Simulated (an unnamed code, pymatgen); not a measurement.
# An unknown phase: cell and symmetry from its lines

Radiation: Cu Kα1 X-rays, λ = 1.54056 Å. One phase. It contains Pb and Mn.

The pattern is calculated, not measured: kinematic powder X-ray diffraction, neutral independent atoms without anomalous dispersion, Lorentz-polarisation factor of an unpolarised beam without monochromator (pymatgen; isotropic B of 0.82 Å² (Pb) and 1.71 Å² (Mn)). Listed are all lines between 10° and 75°, the first 19.

```
2θ (°)   d (Å)      I
18.082  4.9019   14.1
24.555  3.6223   42.4
32.455  2.7564   30.0
35.827  2.5043   80.1
36.634  2.4510   10.9
37.398  2.4026  100.0
46.557  1.9491   42.4
50.339  1.8112    5.2
52.175  1.7517   29.5
53.331  1.7164   11.7
56.252  1.6340    0.5
60.104  1.5381   31.0
60.653  1.5255    9.3
66.462  1.4056   12.1
67.959  1.3782   11.2
70.981  1.3268    2.1
71.522  1.3181    3.5
72.489  1.3028   19.1
73.451  1.2881    2.4
```

Q: What are the crystal system, the lattice parameters and the possible space groups?

The lines index on tetragonal axes, where 1/d² = (h² + k²)/a² + l²/c². Least squares over the listed lines gives 1/a² = 0.065808 and 1/c² = 0.010404 Å⁻².

| 2θ (°) | 1/d² obs | hkl | 1/d² calc |
| --- | --- | --- | --- |
| 18.082 | 0.04162 | 002 | 0.04162 |
| 24.555 | 0.07621 | 101 | 0.07621 |
| 32.455 | 0.13162 | 110 | 0.13162 |
| 35.827 | 0.15945 | 103 | 0.15944 |
| 36.634 | 0.16646 | 004 | 0.16647 |
| 37.398 | 0.17323 | 112 | 0.17323 |
| 46.557 | 0.26323 | 200 | 0.26323 |
| 50.339 | 0.30485 | 202 | 0.30485 |
| 52.175 | 0.32591 | 105 | 0.32591 |
| 53.331 | 0.33945 | 211 | 0.33944 |
| 56.252 | 0.37455 | 006 | 0.37455 |
| 60.104 | 0.42268 | 213 | 0.42268 |
| 60.653 | 0.42969 | 204 | 0.42970 |
| 66.462 | 0.50616 | 116 | 0.50616 |
| 67.959 | 0.52646 | 220 | 0.52646 |
| 70.981 | 0.56808 | 222 | 0.56808 |
| 71.522 | 0.57561 | 107 | 0.57561 |
| 72.489 | 0.58914 | 215 | 0.58914 |
| 73.451 | 0.60267 | 301 | 0.60267 |

Cell: a = 3.8982 Å, c = 9.8039 Å; volume 149.0 Å³.

All indices obey h+k+l=2n, so the lattice is body-centred (I). The space group sets no further condition on zones or rows. Absences alone leave I4, I-4, I4/m, I422, I4mm, I-4m2, I-42m and I4/mmm; intensities must choose among them.

The lines alone don't give the cell's content. In the model, 2 formula units of Mn4Pb fill the cell, 14.9 Å³ a site, density 9.52 g/cm³.

The structure behind the pattern is Mn4Pb in I4/mmm (no. 139):

```csv
site,atom,x,y,z
2a,Pb,0,0,0
4d,Mn,1/2,0,1/4
4e,Mn,0,0,0.3819
```

A made-up structure: cell and coordinates come from a PBE relaxation of a made-up starting structure.

Measured cost of the runs behind these results (Mn4Pb), all on 4 threads of Intel Xeon 6975P-C (Granite Rapids), shared host:

| program | run | level | atoms | k-mesh | cutoff | wall time |
| --- | --- | --- | --- | --- | --- | --- |
| pymatgen | X-ray powder pattern | – | – | – | – | 1.1 s |
| unnamed code | cell relaxation | PBE, spin-polarised | 5 | 9×9×9 | 420 eV | 60 s |

[Logs are printed without paths, hosts, clocks, repeated set-up lines and the standing remarks that a program may print on its own settings, such as how far it seeks lower states.]

[A formula made up here can match a known compound.]
